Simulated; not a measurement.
# Tc(0001) / 5.0 Å / 2 layers Al(111) / 5.0 Å / Tc(0001): current against voltage

Does scattering inside the middle film matter for Tc(0001) / 5.0 Å / 2 layers Al(111) / 5.0 Å / Tc(0001)?

Main program and level: unnamed code; plane-wave DFT, PBE, PAW files; density and current solved under bias between two reservoirs (Landauer), atoms on ideal sites; PAW set dft+soft_1.

## 1. The structure

The cell holds 26 atoms: 24 Tc and 2 Al. Cell: a = 2.740 Å, b = 2.740 Å, c = 74.928 Å, α = 90.0°, β = 90.0°, γ = 120.0°. It derives from Tc and Al. Regions: left lead, 12 atoms (12 Tc); right lead, 12 atoms (12 Tc); film, 2 atoms (2 Al). Vacuum lies along c.

## 2. With a voltage probe of 50 meV

The density is solved on a 8×8 mesh with one point along the slab's normal, since vacuum closes the cell; the transmission takes a finer 16×16 mesh, because tunnelling weighs small parts of the zone. The current is taken at 300 K, and the energy step of 0.036 eV resolves that Fermi function; the density is filled with the wider smearing of 0.1 eV, which the coarser mesh needs. The outer part of each lead acts as a reservoir. The middle film gets a voltage probe: a level width of 0.05 eV and a Fermi level of its own, at which no net current enters it.

input.yaml

```yaml
crystal:
  lattice:
    - [2.74, 0.0, 0.0]
    - [-1.37, 2.3729096064, 0.0]
    - [0.0, 0.0, 74.9284693396]
  atoms:
    - { symbol: Tc, position: [0.3333333333, 0.6666666667, 0.0934224342] }
    - { symbol: Tc, position: [0.6666666667, 0.3333333333, 0.1227704247] }
    - { symbol: Tc, position: [0.3333333333, 0.6666666667, 0.1521184151] }
    - { symbol: Tc, position: [0.6666666667, 0.3333333333, 0.1814664055] }
    - { symbol: Tc, position: [0.3333333333, 0.6666666667, 0.2108143959] }
    - { symbol: Tc, position: [0.6666666667, 0.3333333333, 0.2401623863] }
    - { symbol: Tc, position: [0.3333333333, 0.6666666667, 0.2695103767] }
    - { symbol: Tc, position: [0.6666666667, 0.3333333333, 0.2988583672] }
    - { symbol: Tc, position: [0.3333333333, 0.6666666667, 0.3282063576] }
    - { symbol: Tc, position: [0.6666666667, 0.3333333333, 0.357554348] }
    - { symbol: Tc, position: [0.3333333333, 0.6666666667, 0.3869023384] }
    - { symbol: Tc, position: [0.6666666667, 0.3333333333, 0.4162503288] }
    - { symbol: Al, position: [0.0, 0.0, 0.482980639] }
    - { symbol: Al, position: [0.3333333333, 0.6666666667, 0.517019361] }
    - { symbol: Tc, position: [0.6666666667, 0.3333333333, 0.5837496712] }
    - { symbol: Tc, position: [0.3333333333, 0.6666666667, 0.6130976616] }
    - { symbol: Tc, position: [0.6666666667, 0.3333333333, 0.642445652] }
    - { symbol: Tc, position: [0.3333333333, 0.6666666667, 0.6717936424] }
    - { symbol: Tc, position: [0.6666666667, 0.3333333333, 0.7011416328] }
    - { symbol: Tc, position: [0.3333333333, 0.6666666667, 0.7304896233] }
    - { symbol: Tc, position: [0.6666666667, 0.3333333333, 0.7598376137] }
    - { symbol: Tc, position: [0.3333333333, 0.6666666667, 0.7891856041] }
    - { symbol: Tc, position: [0.6666666667, 0.3333333333, 0.8185335945] }
    - { symbol: Tc, position: [0.3333333333, 0.6666666667, 0.8478815849] }
    - { symbol: Tc, position: [0.6666666667, 0.3333333333, 0.8772295753] }
    - { symbol: Tc, position: [0.3333333333, 0.6666666667, 0.9065775658] }
kpoints:
  mp_grid: { grid: [8, 8, 1] }
hamiltonian:
  xc: pbe
  pseudopotentials: { kind: paw, paw: { Al: "soft_1/Al.paw" } }
scf:
  occupations: { method: fermi_dirac, width: 0.1 }
  max_iter: 80
output:
  current_voltage:
    leads: [[5, 7], [19, 21]]
    bias: [0.5]
    kmesh: [16, 16]
    de: 0.036
    electrode_ends: [11, 14]
    voltage_probe: { sites: [12, 13], broadening: 0.05 }
  write_potential: true
  write_density: true
  volumetric_format: npy
```

Started as:

```console
> dft run input.yaml --threads 4 --pin off --max-ram 15360MiB --backend cpu --events-out ev --progress --plain --runs-dir out
```

Numbers of over 12 decimals in the logs are rounded to 6 here.

The log of the run:

```text
Engine: dft, x86_64-unknown-linux-gnu
Pseudopotentials: kind: paw
Pseudopotential: Tc, paw, valence charge 15, recommended cutoff 500 eV (normal), Tc.paw
Pseudopotential: Al, paw, valence charge 3, recommended cutoff 420 eV (normal), soft_1/Al.paw
Functional definition: PBE
  parameter kappa = 0.804
  parameter beta = 0.066725
  exchange = pbe_x(kappa = kappa, mu = beta*pi^2/3)
  correlation = pbe_c(beta = beta)
Crystal: 26 atoms, lattice volume = 487.168 Å³
Basis set: ecut = 500 eV, 12033 PW (Γ)
Bands: 220, of which v1, the nominal top of the filled ones, is band 183 counted from 1 (182 counted from 0)
Symmetry: 6 space group operations
Space group: P3m1 (ITA 156), of the structure as read, at distance tolerance 7.9e-5 Å
k-points: 10 of 64 (time reversal used)
Non-local potential: Tc, projectors of the file, l = 0: 3, l = 1: 3, l = 2: 2, l = 3: 2
Non-local potential: Al, projectors of the file, l = 0: 2, l = 1: 2, l = 2: 1
PAW form: soft (Blöchl's): semilocal exchange-correlation on the pseudo side does not see the compensation charge
PAW one-centre angular grid: Tc, 590 points (default); XC on 64 Gauss nodes
PAW one-centre angular grid: Al, 110 points (default); XC on 64 Gauss nodes
Initial wavefunctions: pseudopotential atomic-orbital guess
Functional: x = pbe(κ = 0.804, μ = 0.219515), c = pbe(β = 0.066725)
SCF iter   1: F=—  HF=-130636.642319 eV  |F-HF|=—  |Δ(HF+E_count)|=         —  Δρ=5.57e-2  dr2=1.16e3  ethr=3.10e-3  ⟨swp⟩=7.3  Hψ=8690  notcnv=0
preconditioner: auto → LDOS  [metal: Δε(μ)=0.011 eV  Ē_g=4.652 eV  σ=0.100 eV  W_gap=0.03  n_scr=62 (ndim 8)  ℏωp=22.2 eV  f_vac=0.182  D(μ)=20.77/eV (n_scr^D=192)  β→1.0]
SCF iter   2: F=—  HF=-130628.010040 eV  |F-HF|=—  |Δ(HF+E_count)|=    8.63e0  Δρ=4.28e-2  dr2=2.21e2  ethr=3.10e-3  ⟨swp⟩=3.6  Hψ=5270  notcnv=0  defer=30
SCF iter   3: F=—  HF=-130624.156293 eV  |F-HF|=—  |Δ(HF+E_count)|=    3.85e0  Δρ=9.66e-3  dr2=5.77e1  ethr=3.10e-3  ⟨swp⟩=3.3  Hψ=4032  notcnv=0  defer=8
SCF iter   4: F=—  HF=-130624.018629 eV  |F-HF|=—  |Δ(HF+E_count)|=   1.38e-1  Δρ=8.01e-3  dr2=5.39e0  ethr=3.10e-3  ⟨swp⟩=2.7  Hψ=3091  notcnv=0  defer=8
SCF iter   5: F=—  HF=-130623.915420 eV  |F-HF|=—  |Δ(HF+E_count)|=   1.03e-1  Δρ=3.40e-3  dr2=2.73e0  ethr=1.47e-3  ⟨swp⟩=1.7  Hψ=2925  notcnv=0  defer=8
SCF iter   6: F=—  HF=-130623.875196 eV  |F-HF|=—  |Δ(HF+E_count)|=   4.02e-2  Δρ=1.22e-3  dr2=7.59e-1  ethr=7.47e-4  ⟨swp⟩=2.1  Hψ=2725  notcnv=0  defer=11
SCF iter   7: F=—  HF=-130623.865451 eV  |F-HF|=—  |Δ(HF+E_count)|=   9.75e-3  Δρ=3.45e-4  dr2=2.18e-2  ethr=2.07e-4  ⟨swp⟩=2.2  Hψ=3209  notcnv=0  defer=7
SCF iter   8: F=—  HF=-130623.864291 eV  |F-HF|=—  |Δ(HF+E_count)|=   1.16e-3  Δρ=1.08e-4  dr2=4.72e-3  ethr=5.95e-6  ⟨swp⟩=2.5  Hψ=3020  notcnv=0  defer=7
SCF iter   9: F=—  HF=-130623.864266 eV  |F-HF|=—  |Δ(HF+E_count)|=   2.57e-5  Δρ=2.93e-5  dr2=1.63e-4  ethr=1.29e-6  ⟨swp⟩=1.8  Hψ=2603  notcnv=0  defer=7
SCF iter  10: F=—  HF=-130623.864249 eV  |F-HF|=—  |Δ(HF+E_count)|=   1.63e-5  Δρ=1.00e-5  dr2=6.92e-5  ethr=4.46e-8  ⟨swp⟩=2.1  Hψ=3071  notcnv=0  defer=7
SCF iter  11: F=—  HF=-130623.866268 eV  |F-HF|=—  |Δ(HF+E_count)|=   2.02e-3  Δρ=3.13e-6  dr2=1.02e-5  ethr=1.89e-8  ⟨swp⟩=1.3  Hψ=2241  notcnv=0  defer=7
SCF iter  12: F=—  HF=-130623.866268 eV  |F-HF|=—  |Δ(HF+E_count)|=   1.17e-7  Δρ=9.90e-7  dr2=3.62e-7  ethr=2.79e-9  ⟨swp⟩=2.0  Hψ=2921  notcnv=0  defer=7
SCF iter  13: F=-130623.866268 eV  HF=-130623.866268 eV  |F-HF|=3.23e-8  |Δ(HF+E_count)|=   1.55e-8  Δρ=3.83e-7  dr2=3.30e-8  ethr=2.73e-11  ⟨swp⟩=7.6  Hψ=5906  notcnv=0
SCF 1 converged in 13 iterations: F = -130623.866268 eV  dr2 = 3.30e-8
  greatest PAW one-centre occupation: 0.990 electrons in one spin orbital (limit 2), on the Tc atom at site 17 (counted from 0), in its partial waves of l = 0
bias +0 V, iteration  1: dr2 2.94e-1 eV, mean Fermi level 15.3307 eV
bias +0 V, iteration  2: dr2 2.77e-3 eV, mean Fermi level 15.3322 eV
bias +0 V, iteration  3: dr2 1.06e-4 eV, mean Fermi level 15.3325 eV
bias +0 V, iteration  4: dr2 4.78e-6 eV, mean Fermi level 15.3325 eV
bias +0 V, iteration  5: dr2 1.57e-7 eV, mean Fermi level 15.3325 eV
bias +0 V, iteration  6: dr2 1.44e-8 eV, mean Fermi level 15.3325 eV
transmission: 162 of 1620 steps passed
transmission: 324 of 1620 steps passed
[...]
transmission: 1620 of 1620 steps passed
bias +0.5 V, iteration  1: dr2 1.18e3 eV, mean Fermi level 15.3373 eV
bias +0.5 V, iteration  2: dr2 2.66e1 eV, mean Fermi level 15.3299 eV
bias +0.5 V, iteration  3: dr2 1.25e0 eV, mean Fermi level 15.3322 eV
bias +0.5 V, iteration  4: dr2 1.24e-2 eV, mean Fermi level 15.3330 eV
bias +0.5 V, iteration  5: dr2 7.34e-5 eV, mean Fermi level 15.3330 eV
bias +0.5 V, iteration  6: dr2 6.03e-6 eV, mean Fermi level 15.3330 eV
bias +0.5 V, iteration  7: dr2 1.51e-6 eV, mean Fermi level 15.3330 eV
bias +0.5 V, iteration  8: dr2 7.08e-8 eV, mean Fermi level 15.3330 eV
transmission: 162 of 1620 steps passed
transmission: 324 of 1620 steps passed
[...]
transmission: 1620 of 1620 steps passed
bias +0.5 V, iteration  1: dr2 4.24e-1 eV, mean Fermi level 15.3303 eV
bias +0.5 V, iteration  2: dr2 1.15e-1 eV, mean Fermi level 15.3260 eV
bias +0.5 V, iteration  3: dr2 9.05e-3 eV, mean Fermi level 15.3225 eV
bias +0.5 V, iteration  4: dr2 2.20e-5 eV, mean Fermi level 15.3231 eV
bias +0.5 V, iteration  5: dr2 8.42e-5 eV, mean Fermi level 15.3232 eV
bias +0.5 V, iteration  6: dr2 9.33e-6 eV, mean Fermi level 15.3231 eV
bias +0.5 V, iteration  7: dr2 2.76e-7 eV, mean Fermi level 15.3231 eV
bias +0.5 V, iteration  8: dr2 3.04e-7 eV, mean Fermi level 15.3231 eV
bias +0.5 V, iteration  9: dr2 1.18e-7 eV, mean Fermi level 15.3231 eV
bias +0.5 V, iteration 10: dr2 9.67e-10 eV, mean Fermi level 15.3231 eV
transmission: 162 of 1620 steps passed
transmission: 324 of 1620 steps passed
[...]
transmission: 1620 of 1620 steps passed
bias +0.5 V, iteration  1: dr2 5.74e-2 eV, mean Fermi level 15.3241 eV
bias +0.5 V, iteration  2: dr2 1.01e-2 eV, mean Fermi level 15.3250 eV
bias +0.5 V, iteration  3: dr2 4.97e-4 eV, mean Fermi level 15.3255 eV
bias +0.5 V, iteration  4: dr2 2.09e-5 eV, mean Fermi level 15.3256 eV
bias +0.5 V, iteration  5: dr2 3.13e-8 eV, mean Fermi level 15.3256 eV
transmission: 162 of 1620 steps passed
transmission: 324 of 1620 steps passed
[...]
transmission: 1620 of 1620 steps passed
bias +0.5 V, iteration  1: dr2 5.52e-4 eV, mean Fermi level 15.3255 eV
bias +0.5 V, iteration  2: dr2 1.20e-4 eV, mean Fermi level 15.3254 eV
bias +0.5 V, iteration  3: dr2 5.26e-7 eV, mean Fermi level 15.3253 eV
bias +0.5 V, iteration  4: dr2 2.55e-8 eV, mean Fermi level 15.3253 eV
transmission: 162 of 1620 steps passed
transmission: 324 of 1620 steps passed
[...]
transmission: 1620 of 1620 steps passed
WARN: The output density's exchange-correlation potential varies sharply where the density is thin. Do not read a vacuum level from v_tot or v_xc, or from such a field of the output density. On a cell that repeats whose density bears no net charge and no dipole along the vacuum's axis use v_es (v_loc + v_h of the components); under efield.dipole_correction with no amplitude use v_es + v_field, which holds any externa [...]
SCF converged after 13 iterations
Free energy (F): -130623.866268 eV
Harris-Foulkes:  -130623.866268 eV  (|F-HF|=3.23e-8)
Internal energy: -130623.043195 eV  (E = F + TS)
E sigma→0 (E₀):  -130623.454731 eV
Entropy (-TS):   -0.823073 eV (-31.657 meV/atom)
Fermi energy:    15.325182 eV
--- Per-component energies (eV) ---
  E_band       = -3631.352018
  E_kinetic    = 15005.773675
  E_local      = -502717.323667  (includes V_loc(G=0)·N_el)
  E_nonlocal   = 6886.127240
  E_hartree    = 243609.012829
  E_xc         = -5817.507544
  E_vxc        = -7129.462545  (∫ρ·V_xc dr)
  E_paw        = -79617.144286  (= ΣΔE_a)
  E_vpaw       = -2894.532734  (= ΣTr[D̂ρ^β])
  E_aug_tail   = -0.000712  (compensation charges beyond the density's cutoff)
  E_ewald      = 192028.019270
  E_smearing   = -0.823073  (= −TS)
  E_closure    = -0.000000  (closes the sum)
  Σ components = -130623.866268   (vs F -130623.866268, Δ=0.00e0)
--- Band table (eV; the first three rows and the last of 10) ---
  k-point 0: bands = [... 179 lower, 14.3246, 14.3246, 14.3246, 14.3246, 14.4301, 14.4301, 14.4301, 14.4301, ... 33 higher]
  k-point 1: bands = [... 179 lower, 14.4746, 14.4746, 14.5128, 14.5129, 14.5789, 14.6043, 14.6097, 14.6097, ... 33 higher]
  k-point 2: bands = [... 179 lower, 14.7880, 14.7882, 14.8842, 14.8842, 15.1227, 15.1227, 15.3603, 15.3603, ... 33 higher]
  k-point 9: bands = [... 179 lower, 15.1520, 15.1844, 15.1849, 15.2845, 15.2847, 15.4600, 15.4602, 15.7841, ... 33 higher]
--- Current–voltage curve ---
  leads      : [5, 7] from 7.00 to 31.19 and [19, 21] from 43.74 to 67.93 Å, reservoirs outside 22.39 and 52.54
  electrodes : end at 31.19 and 43.74 Å
  density    : 377 bands, filled at a thermal energy of 1.000e-1 eV; current at 300 K
  bias (V)   current (A)   every other point   every other energy   edges, levels   drop (V)   electrons moved   misfit (meV)   iterations
        +0      0.0000e0            0.0000e0             0.0000e0        0.0000e0     +0.000            0.00e0           52.5   6
      +0.5     6.8130e-7           4.9433e-7            6.8289e-7       1.7273e-8     +0.493           4.16e-3           54.1   27
  At 0 V the conductance is 3.6719e-6 S, 5.6475e13 S/m².
```

The job ended after 14 min (4 threads of AMD EPYC 9R14 (Zen 4), shared host; peak memory 5.6 GiB; 43 min of CPU time).

In the SCF lines HF is the Harris–Foulkes energy and dr2 the Hartree energy of the density residual, in eV; the loop may stop once dr2 is under the threshold and the program's other checks hold. Hψ counts applications of the Hamiltonian.

This step gave:

```
free energy                               : -130623.8663 eV
energy at zero smearing                   : -130623.4547 eV
Fermi energy                              : 15.33 eV
conductance at 0 V                        : 5.65e13 S/m²
conductance at 0 V per cell               : 0.04739 G₀
current at 0.5 V                          : 6.81e-7 A
voltage drop at 0.5 V                     : 0.4931 V
cell area                                 : 6.502 Å²
I/V at the lowest positive bias, per cell : 0.01759 G₀
```

Cell area 6.502 Å². Table of current through one cell, I by bias:

```tsv
bias (V)	current through one cell, I (μA)
0.000	0
0.500	0.681
```

Curves for up to five of the biases; the window between the two Fermi levels is ±V/2. The transmission per spin, zone mean by energy, zero at the mean Fermi level; read off at these points:

```tsv
energy (eV)	0 V	0.5 V
-0.540	-	0.0185
-0.504	-	0.0181
-0.468	-	0.0158
-0.432	-	0.0155
-0.396	-	0.0196
-0.360	-	0.00729
-0.324	-	0.00723
-0.288	0.0292	0.00740
-0.252	0.0303	0.0110
-0.216	0.0222	0.0189
-0.180	0.0755	0.0222
-0.144	0.0256	0.0176
-0.108	0.0119	0.00635
-0.072	0.0134	0.00924
-0.036	0.0200	0.00370
0.000	0.0422	0.00390
0.036	0.0522	0.0112
0.072	0.0342	0.0175
0.108	0.0223	0.00723
0.144	0.0122	0.0118
0.180	0.0114	0.0131
0.216	0.0108	0.0134
0.252	0.0105	0.0151
0.288	0.0203	0.0159
0.324	-	0.0166
0.360	-	0.0117
0.396	-	0.00691
0.432	-	0.00725
0.468	-	0.00854
0.504	-	0.00946
0.540	-	0.0140
```

The open channels of the leads at 0 V, zone mean by energy, zero at the Fermi level:

```tsv
energy (eV)	channels left	channels right
-0.288	1.54	1.54
-0.252	1.56	1.56
-0.216	1.61	1.61
-0.180	1.52	1.52
-0.144	1.56	1.56
-0.108	1.52	1.52
-0.072	1.38	1.38
-0.036	1.38	1.38
0.000	1.55	1.55
0.036	1.59	1.59
0.072	1.48	1.48
0.108	1.55	1.55
0.144	1.5	1.5
0.180	1.41	1.41
0.216	1.41	1.41
0.252	1.41	1.41
0.288	1.45	1.45
```

The Hartree potential energy less that at 0 V, planar mean, 0.5 V by z:

z (Å), Hartree potential energy less that at 0 V, planar mean, 0.5 V (eV) and a bar from the least value:
```
      0.0     -0.008 ###############
      2.5      0.115 ######################
      5.0      0.228 #############################
      7.5      0.243 ##############################
     10.0      0.243 ##############################
     12.5      0.243 ##############################
     15.0      0.242 ##############################
     17.5      0.242 ##############################
     20.0      0.241 ##############################
     22.5      0.241 ##############################
     25.0      0.239 ##############################
     27.5      0.238 ##############################
     30.0      0.237 ##############################
     32.5      0.223 #############################
     35.0      0.055 ###################
     37.5      0.062 ###################
     40.0      0.048 ##################
     42.5     -0.236 #
     45.0     -0.247 #
     47.5     -0.250 
     50.0     -0.252 
     52.5     -0.255 
     55.0     -0.254 
     57.5     -0.255 
     60.0     -0.257 
     62.5     -0.257 
     65.0     -0.257 
     67.5     -0.257 
     70.0     -0.238 #
     72.5     -0.126 ########
```

The biased cycles converged, and the potential of a lead differs from one period to the next by at most 54 meV, more than the few hundredths of an eV wanted.

By hand: at 0.5 V the transmission averages 0.0120 per spin between −V/2 and V/2, so I ≈ G0 T V = 7.748×10⁻⁵ S × 0.0120 × 0.5 V = 4.7e-7 A, against 6.8e-7 A from the program's sum. The listed transmission is the coherent part alone; the rest of the current passes by way of the voltage probe.

[end of part 1 of 2]

[Logs are printed without paths, hosts, clocks, repeated set-up lines and the standing remarks that a program may print on its own settings, such as how far it seeks lower states.]

[Hosts, paths, dates, database ids (printed as entryN), source tags and the programs' standing remarks are cut or masked in the printed files.]
